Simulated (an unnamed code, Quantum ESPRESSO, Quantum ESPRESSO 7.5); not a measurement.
## Thickness dependence of 1T-CdCl2

Wanted: polarisability and band edges of 1T-CdCl2, layer by layer.

Method: plane-wave DFT, LDA, GBRV ultrasoft pseudopotentials (geometry by the unnamed code with PAW datasets; geometry under PBE and PBE-D3(BJ)), in Quantum ESPRESSO 7.5.

### Step 1. The starting structure

The cell holds 3 atoms: 2 Cl and 1 Cd. Cell: a = 3.910 Å, b = 3.910 Å, c = 18.789 Å, α = 90.0°, β = 90.0°, γ = 120.0°. It derives from CdCl2. Vacuum lies along c.

### Step 2. Relaxation with the unnamed code, 1 layer

A relaxation in the unnamed code fixes the structure of this slab for the runs on it.

input.yaml reads:

```yaml
crystal:
  lattice:
    - [3.91, 0.0, 0.0]
    - [-1.955, 3.3861593288, 0.0]
    - [0.0, 0.0, 18.788854382]
  atoms:
    - { symbol: Cl, position: [0.6666666667, 0.3333333333, 0.4523958634] }
    - { symbol: Cd, position: [0.0, 0.0, 0.5] }
    - { symbol: Cl, position: [0.3333333333, 0.6666666667, 0.5476041366] }
kpoints:
  mp_grid: { grid: [6, 6, 1] }
hamiltonian:
  xc: pbe
scf:
  occupations: { method: fermi_dirac, width: 0.05 }
  convergence: { dr2_threshold: 1.0e-08 }
efield:
  axis: 3
  dipole_correction: true
  ramp_position: 0.97
  ramp_width: 0.04
relax:
  f_tol: 0.01
  cell: { fix: [c, alpha, beta] }
output:
  write_potential: true
  write_density: true
  volumetric_format: npy
```

On the command line:

```console
$ dft run input.yaml --threads 4 --pin off --max-ram 8192MiB --backend cpu --events-out ev --progress --plain --runs-dir out
```

Numbers of over 12 decimals in the logs are rounded to 6 here.

The program printed:

```text
Warning: relax.cell: scf.convergence.dr2_threshold = 1e-8 eV is looser than the 3e-10 eV advised for a relaxation that steers and ends on the stress (1e-10 eV for each atom of the cell: 3). What an SCF threshold leaves in a stress goes as its square root, and in the free energy as the threshold itself, and one threshold admits the most on a small cell: [figures from the program's tests cut] Set scf.convergence.dr2_threshold to 3e-10 eV or tighter. The threshold is an SCF's pass mark: one that does not reach it within its budget of iterations ends unconverged, or closes short of it on a stop that the run arms, and scf.convergence.dr2_threshold's page says what that costs each kind of run
Engine: dft, aarch64-unknown-linux-gnu
Pseudopotentials: kind: paw
Pseudopotential: Cl, paw, valence charge 7, recommended cutoff 420 eV (normal), Cl.paw
Pseudopotential: Cd, paw, valence charge 20, recommended cutoff 420 eV (normal), Cd.paw
Functional definition: PBE
  parameter kappa = 0.804
  parameter beta = 0.066725
  exchange = pbe_x(kappa = kappa, mu = beta*pi^2/3)
  correlation = pbe_c(beta = beta)
Crystal: 3 atoms, lattice volume = 248.762 Å³
Basis set: ecut = 420 eV, 4935 PW (Γ), exchange–correlation on 54×54×256 points (8 copies of the dense FFT grid, shifted against one another)
Bands: 21, of which v1, the nominal top of the filled ones, is band 17 counted from 1 (16 counted from 0)
Symmetry: 6 space group operations
k-points: 7 of 36 (time reversal used)
Non-local potential: Cl, projectors of the file, l = 0: 2, l = 1: 2, l = 2: 2
Non-local potential: Cd, projectors of the file, l = 0: 3, l = 1: 2, l = 2: 2, l = 3: 1
PAW form: soft (Blöchl's): semilocal exchange-correlation on the pseudo side does not see the compensation charge
PAW one-centre angular grid: Cl, 110 points (default); XC on 64 Gauss nodes
PAW one-centre angular grid: Cd, 590 points (default); XC on 64 Gauss nodes
Initial density: superposition of atomic densities (neutral atoms: chi_scale 0, normalization atom), corrected by the library's trained network
Initial wavefunctions: pseudopotential atomic-orbital guess
Functional: x = pbe(κ = 0.804, μ = 0.219515), c = pbe(β = 0.066725)
SCF iter   1: F=—  HF=-10414.784175 eV  |F-HF|=—  |Δ(HF+E_count)|=         —  Δρ=9.05e-4  dr2=1.50e-3  ethr=1.77e-3  p=0.000 e·Å  D=8.68e-5 V/Å  ΔV_dip=-0.00 eV  dr2_dipole=2.85e-9  V_vac-E_F(+/−)=4.87/4.87 eV  ⟨swp⟩=9.0  Hψ=882  notcnv=0
efield: sawtooth ramp at fractional position 0.9700 (set: `efield.ramp_position`, or a place that a band, a saddle search or an elastic batch's reference lends), width 0.0400; the density the first Hamiltonian is built on has a dipole p = 0.000 e·Å; the dipole correction subtracts the counter field D = 8.68e-5 V/Å, which shifts the + side's vacuum level by -0.00 eV against the − side's; the planar-averaged density in the ramp window peaks in size at 1.3e-5 e/Å³
preconditioner: auto → Resta (q_TF=auto, 1.958 Å⁻¹)  ε∞=1.9  [insulator: Δε(μ)=3.916 eV  Ē_g=12.925 eV  σ=0.050 eV  W_gap=1.00  n_scr=28 (ndim 8)  ℏωp=12.0 eV  f_vac=0.734  D(μ)=0.00/eV (n_scr^D=0)  ε∞_Penn≈1.9  vacuum switching on, ρ_ref=1.2e-2 e/Å³]
SCF iter   2: F=—  HF=-10414.785721 eV  |F-HF|=—  |Δ(HF+E_count)|=   1.55e-3  Δρ=4.09e-4  dr2=3.33e-4  ethr=4.41e-6  p=0.000 e·Å  D=5.13e-5 V/Å  ΔV_dip=-0.00 eV  dr2_dipole=3.73e-9  V_vac-E_F(+/−)=4.84/4.84 eV  ⟨swp⟩=3.0  Hψ=394  notcnv=0
SCF iter   3: F=—  HF=-10414.785904 eV  |F-HF|=—  |Δ(HF+E_count)|=   1.83e-4  Δρ=1.80e-4  dr2=5.10e-5  ethr=9.80e-7  p=0.000 e·Å  D=1.74e-5 V/Å  ΔV_dip=-0.00 eV  dr2_dipole=1.71e-10  V_vac-E_F(+/−)=4.83/4.83 eV  ⟨swp⟩=2.4  Hψ=221  notcnv=0
SCF iter   4: F=—  HF=-10414.786085 eV  |F-HF|=—  |Δ(HF+E_count)|=   1.81e-4  Δρ=4.17e-5  dr2=3.22e-6  ethr=1.50e-7  p=-0.000 e·Å  D=-6.91e-7 V/Å  ΔV_dip=0.00 eV  dr2_dipole=1.49e-13  V_vac-E_F(+/−)=4.82/4.82 eV  ⟨swp⟩=2.6  Hψ=271  notcnv=0
SCF iter   5: F=—  HF=-10414.786177 eV  |F-HF|=—  |Δ(HF+E_count)|=   9.23e-5  Δρ=1.34e-5  dr2=5.11e-7  ethr=9.47e-9  p=-0.000 e·Å  D=-2.01e-6 V/Å  ΔV_dip=0.00 eV  dr2_dipole=1.28e-11  V_vac-E_F(+/−)=4.82/4.82 eV  ⟨swp⟩=2.1  Hψ=254  notcnv=0
SCF iter   6: F=—  HF=-10414.786177 eV  |F-HF|=—  |Δ(HF+E_count)|=   1.38e-7  Δρ=3.80e-6  dr2=2.88e-8  ethr=1.50e-9  p=-0.000 e·Å  D=-4.90e-7 V/Å  ΔV_dip=0.00 eV  dr2_dipole=7.73e-13  V_vac-E_F(+/−)=4.82/4.82 eV  ⟨swp⟩=2.0  Hψ=230  notcnv=0
SCF iter   7: F=-10414.786177 eV  HF=-10414.786177 eV  |F-HF|=5.78e-10  |Δ(HF+E_count)|=   1.31e-7  Δρ=9.43e-7  dr2=2.08e-9  ethr=2.94e-11  p=-0.000 e·Å  D=-9.98e-7 V/Å  ΔV_dip=0.00 eV  dr2_dipole=7.76e-12  V_vac-E_F(+/−)=4.82/4.82 eV  ⟨swp⟩=9.7  Hψ=1041  notcnv=0
SCF 1 converged in 7 iterations: F = -10414.786177 eV  dr2 = 2.08e-9
  greatest PAW one-centre occupation: 1.000 electrons in one spin orbital (limit 2), on the Cd atom at site 1 (counted from 0), in its partial waves of l = 0
relax step   1: F+E_penalty+E_count = -10414.78617736 eV  Δ(F+E_penalty+E_count) = +0.000e0 eV  max|allowed force component| = 3.977e0 eV/Å  Δτ_max = 0.0000 Å  P = +6.575 GPa  Ω = 248.762 Å³  fix = [c, alpha, beta]  reactions: c +4.583 GPa  (7 SCF iters, accepted)
Crystal: 3 atoms, lattice volume = 255.308 Å³
Basis set: ecut = 420 eV, 5043 PW (Γ), exchange–correlation on 54×54×256 points (8 copies of the dense FFT grid, shifted against one another)
Initial density: handed on by an earlier stage of this run
Initial wavefunctions: those handed on with the density
iter 1 solved again at ethr=1.42e-4 eV; its pass at ethr=3.10e-3 eV (dr2=4.82e-2 eV) is discarded
SCF iter   1: F=—  HF=-10416.163492 eV  |F-HF|=—  |Δ(HF+E_count)|=         —  Δρ=4.30e-3  dr2=4.93e-2  ethr=1.42e-4  p=-0.000 e·Å  D=-2.61e-7 V/Å  ΔV_dip=0.00 eV  dr2_dipole=1.92e-11  V_vac-E_F(+/−)=5.22/5.22 eV  ⟨swp⟩=2.1  Hψ=957  notcnv=0
efield: sawtooth ramp at fractional position 0.9700 (set: `efield.ramp_position`, or a place that a band, a saddle search or an elastic batch's reference lends), width 0.0400; the density the first Hamiltonian is built on has a dipole p = -0.000 e·Å; the dipole correction subtracts the counter field D = -2.61e-7 V/Å, which shifts the + side's vacuum level by +0.00 eV against the − side's; the planar-averaged density in the ramp window peaks in size at 2.2e-7 e/Å³
preconditioner: auto → Resta (q_TF=auto, 1.950 Å⁻¹)  ε∞=1.9  [insulator: Δε(μ)=4.004 eV  Ē_g=12.582 eV  σ=0.050 eV  W_gap=1.00  n_scr=28 (ndim 8)  ℏωp=11.8 eV  f_vac=0.720  D(μ)=0.00/eV (n_scr^D=0)  ε∞_Penn≈1.9  vacuum switching on, ρ_ref=1.1e-2 e/Å³]
[...]
relax step   4: F+E_penalty+E_count = -10416.75283464 eV  Δ(F+E_penalty+E_count) = -8.286e-2 eV  max|allowed force component| = 2.527e-1 eV/Å  Δτ_max = 0.1857 Å  P = -0.381 GPa  Ω = 250.822 Å³  energy of the carried Pulay correction = -1.188e-4 eV  fix = [c, alpha, beta]  reactions: c -0.400 GPa  (8 SCF iters, accepted)
[...]
relax step   5: F+E_penalty+E_count = -10416.76229557 eV  Δ(F+E_penalty+E_count) = -9.461e-3 eV  max|allowed force component| = 3.363e-2 eV/Å  Δτ_max = 0.0375 Å  P = -0.085 GPa  Ω = 250.321 Å³  energy of the carried Pulay correction = -9.004e-5 eV  fix = [c, alpha, beta]  reactions: c -0.035 GPa  (7 SCF iters, accepted)
[...]
relax step   6: F+E_penalty+E_count = -10416.76289576 eV  Δ(F+E_penalty+E_count) = -6.002e-4 eV  max|allowed force component| = 7.610e-3 eV/Å  Δτ_max = 0.0018 Å  P = -0.022 GPa  Ω = 249.269 Å³  energy of the carried Pulay correction = -2.933e-5 eV  fix = [c, alpha, beta]  reactions: c +0.009 GPa  (5 SCF iters, accepted)
Initial wavefunctions: pseudopotential atomic-orbital guess (no wavefunctions were taken with the density)
iter 1 solved again at ethr=2.80e-6 eV; its pass at ethr=3.10e-3 eV (dr2=9.52e-4 eV) is discarded
SCF iter   1: F=—  HF=-10416.762817 eV  |F-HF|=—  |Δ(HF+E_count)|=         —  Δρ=3.35e-6  dr2=1.34e-8  ethr=2.80e-6  p=0.000 e·Å  D=3.43e-4 V/Å  ΔV_dip=-0.01 eV  dr2_dipole=6.93e-13  V_vac-E_F(+/−)=6.03/6.04 eV  ⟨swp⟩=3.3  Hψ=1218  notcnv=0
efield: sawtooth ramp at fractional position 0.9700 (set: `efield.ramp_position`, or a place that a band, a saddle search or an elastic batch's reference lends), width 0.0400; the density the first Hamiltonian is built on has a dipole p = 0.000 e·Å; the dipole correction subtracts the counter field D = 3.43e-4 V/Å, which shifts the + side's vacuum level by -0.01 eV against the − side's; the planar-averaged density in the ramp window peaks in size at 8.2e-8 e/Å³
eigensolver tolerance schedule: the retry pair's looser diagonalisation over-reported the residual by 70881.61 of it (diagonalisation noise at an unbounded share of the residual, at the tolerance the schedule requests for it); recorded, not acted on — ethr = c·dr2/N_el stays at c = 1.0e-1
preconditioner: auto → Resta (q_TF=auto, 1.957 Å⁻¹)  ε∞=1.9  [insulator: Δε(μ)=3.897 eV  Ē_g=12.356 eV  σ=0.050 eV  W_gap=1.00  n_scr=28 (ndim 8)  ℏωp=12.0 eV  f_vac=0.688  D(μ)=0.00/eV (n_scr^D=0)  ε∞_Penn≈1.9  vacuum switching on, ρ_ref=1.1e-2 e/Å³]
SCF iter   2: F=—  HF=-10416.762908 eV  |F-HF|=—  |Δ(HF+E_count)|=   9.06e-5  Δρ=1.71e-6  dr2=4.44e-9  ethr=2.94e-11  p=0.000 e·Å  D=3.43e-4 V/Å  ΔV_dip=-0.01 eV  dr2_dipole=1.07e-13  V_vac-E_F(+/−)=6.03/6.04 eV  ⟨swp⟩=12.1  Hψ=1320  notcnv=0
iter 3 met the thresholds in force, and the SCF goes on: an eigenvalue changes by 9.56 meV, over its tolerance of 3.16 meV (output.eigenvalues, Limitations)
SCF iter   3: F=-10416.762912 eV  HF=-10416.762910 eV  |F-HF|=1.63e-6  |Δ(HF+E_count)|=   2.37e-6  Δρ=9.05e-7  dr2=9.23e-10  ethr=1.31e-11  p=0.000 e·Å  D=3.44e-4 V/Å  ΔV_dip=-0.01 eV  dr2_dipole=3.13e-13  V_vac-E_F(+/−)=6.03/6.04 eV  ⟨swp⟩=7.1  Hψ=913  notcnv=0
SCF iter   4: F=-10416.762912 eV  HF=-10416.762912 eV  |F-HF|=1.02e-7  |Δ(HF+E_count)|=   1.53e-6  Δρ=2.20e-7  dr2=1.07e-10  ethr=2.72e-12  p=0.000 e·Å  D=3.44e-4 V/Å  ΔV_dip=-0.01 eV  dr2_dipole=3.66e-14  V_vac-E_F(+/−)=6.03/6.04 eV  ⟨swp⟩=7.6  Hψ=904  notcnv=0
SCF 7 converged in 4 iterations: F = -10416.762912 eV  dr2 = 1.07e-10
relax step   7: F+E_penalty+E_count = -10416.76291186 eV  Δ(F+E_penalty+E_count) = -1.610e-5 eV  max|allowed force component| = 7.596e-3 eV/Å  Δτ_max = 0.0000 Å  P = -0.024 GPa  Ω = 249.269 Å³  fix = [c, alpha, beta]  reactions: c +0.007 GPa  stress off target by 3.95e-2 GPa on what of the cell is left free  SCF on the basis re-selected at this cell (its energy is not comparable with the rows above)  (4 SCF iters)
basis re-selected at this cell: Δ(F+E_penalty+E_count) = -1.610e-5 eV, ΔP = -0.001 GPa vs the last step (what re-selecting the basis moved, of the pressure what is left beyond the Pulay correction that the steps carried, after the strain that the cell walked since its last selection, with what the two solves' SCF thresholds leave and, on support functions, any second-order correction that the steps lacked; it is no m [...]
WARN: The output density's exchange-correlation potential varies sharply where the density is thin. Do not read a vacuum level from v_tot or v_xc, or from such a field of the output density. On a cell that repeats whose density bears no net charge and no dipole along the vacuum's axis use v_es (v_loc + v_h of the components); under efield.dipole_correction with no amplitude use v_es + v_field, which holds any externa [...]
SCF converged after 4 iterations
an eigenvalue changed by more than its tolerance at an iteration that met the thresholds in force, so the SCF went on 1 time: the last check found none over its tolerance
Free energy (F): -10416.762912 eV
Harris-Foulkes:  -10416.762912 eV  (|F-HF|=1.02e-7)
Internal energy: -10416.762912 eV  (E = F + TS)
E sigma→0 (E₀):  -10416.762912 eV
Fermi energy:    -2.510329 eV
Dipole field:    D = 0.000344 V/Å  (p = 0.000474 e·Å, saw-weighted, corrected)
Work function:   Φ+ = 6.0349 eV   Φ− = 6.0414 eV
Levels:          The Fermi level and band energies are counted from a zero that moves with the ramp; work functions are not
--- Per-component energies (eV) ---
  E_band       = -846.606636
  E_kinetic    = 825.437661
  E_local      = -20229.847447  (includes V_loc(G=0)·N_el)
  E_nonlocal   = 92.458806
  E_hartree    = 9732.918148
  E_xc         = -389.486814
  E_vxc        = -463.638754  (∫ρ·V_xc dr)
  E_paw        = -5403.689776  (= ΣΔE_a)
  E_vpaw       = -536.852051  (= ΣTr[D̂ρ^β])
  E_aug_tail   = 0.000192  (compensation charges beyond the density's cutoff)
  E_efield     = 0.000000  (sawtooth field / dipole correction)
  E_vefield    = -0.002201  (∫n·V_field dr)
  E_ewald      = 4955.446317
  E_smearing   = -0.000000  (= −TS)
  E_closure    = -0.000000  (closes the sum)
  Σ components = -10416.762912   (vs F -10416.762912, Δ=0.00e0)
--- Forces (eV/Å), atoms counted from 1 ---
  atom   1  Cl    -0.00000000     0.00000000    -0.00053145
  atom   2  Cd     0.00000000    -0.00000000    -0.00706368
  atom   3  Cl     0.00000000    -0.00000000     0.00759602
  max |Σ_I F_I| component: 8.96e-7 eV/Å
--- Stress (GPa, compression-positive) ---
       -0.039466       0.000000       0.000000
        0.000000      -0.039466       0.000000
        0.000000       0.000000       0.007441
  P = ⅓ Tr σ = -0.0238 GPa (-0.238 kbar)
--- Band table (eV; the first three rows and the last of 7) ---
  k-point 0: bands = [... 13 lower, -5.0329, -5.0290, -4.5266, -4.5266, -0.6297, 1.7161, 3.2404, 3.3064]
  k-point 1: bands = [... 13 lower, -5.2372, -4.9930, -4.9091, -4.5379, -0.0445, 2.4285, 3.3166, 3.6289]
  k-point 2: bands = [... 13 lower, -5.6392, -5.4954, -4.7241, -4.5510, 0.3884, 2.6115, 4.3092, 4.4581]
  k-point 6: bands = [... 13 lower, -6.3873, -6.0443, -4.7293, -4.7275, 0.7814, 4.1324, 4.1346, 5.0665]
--- Relaxed structure (6 steps of the walk, 6 accepted, 1 SCFs on fresh bases) ---
  F+E_penalty+E_count = -10416.76291186 eV   max|allowed force component| = 7.596e-3 eV/Å   (the final SCF, on the basis selected at the relaxed cell)
  cell:  # Å, volume = 249.2691 Å³
    - [3.913981, 0, 0]
    - [-1.956991, 3.389607, 0]
    - [0, 0, 18.788854382]
  atoms:
    - { symbol: Cl, position: [0.666667, 0.333333, 0.423826] }
    - { symbol: Cd, position: [0, 0, 0.500032] }
    - { symbol: Cl, position: [0.333333, 0.666667, 0.576142] }
```

Elapsed: 5.7 s, on 4 threads of Arm Neoverse V2, shared host; peak memory 0.49 GiB.

The steps of the relaxation:

```csv
step,energy less that of the first step (eV),largest force component (eV/Å),pressure (GPa),volume (Å³)
1,0.0000,3.9775,6.57,248.76
2,-1.3633,2.0232,2.90,255.31
3,-1.8838,0.7157,0.88,254.82
4,-1.9667,0.2527,-0.38,250.82
5,-1.9761,0.0336,-0.09,250.32
6,-1.9767,0.0076,-0.02,249.27
7*,-1.9767,0.0076,-0.02,249.27
```

Relaxation steps marked * repeat the geometry before them on a plane-wave basis chosen anew for their cell, so energy and pressure can jump there.

```csv
cell as run,before,after,change
a (Å),3.910,3.914,+0.1 %
b (Å),3.910,3.914,+0.1 %
```

The atoms that moved most (Å, along periodic axes as changes of fractional coordinates times the final cell, across vacuum about the mean position):

```csv
atom,dx,dy,dz,length
Cl1,0.000,0.000,-0.537,0.537
Cl3,0.000,0.000,0.536,0.536
```

Final coordinates:

```xyz
3
Lattice="3.9140 0.0000 0.0000 -1.9570 3.3896 0.0000 0.0000 0.0000 18.7889" Properties=species:S:1:pos:R:3
Cl    1.9570    1.1299    7.9632
Cd    0.0000    0.0000    9.3950
Cl    0.0000    2.2597   10.8250
```

Read from the output:

* free energy: -10416.7629 eV
* Fermi energy: -2.510 eV
* gap by band count: 3.897 eV
* symmetry operations: 6
* dipole along the normal: 4.74e-4 e·Å
* vacuum level at the upper face over a Fermi level inside the gap: 6.035 eV
* vacuum level at the lower face over a Fermi level inside the gap: 6.041 eV

[end of part 1 of 7]

[Logs are printed without paths, hosts, clocks, repeated set-up lines and the standing remarks that a program may print on its own settings, such as how far it seeks lower states.]

[Hosts, paths, dates, database ids (printed as entryN), source tags and the programs' standing remarks are cut or masked in the printed files.]

[Maps of the electrostatic potential energy from the unnamed code leave out the sawtooth potential of an applied field or a dipole correction, so their vacuum need not be flat; planar profiles and work functions include it.]
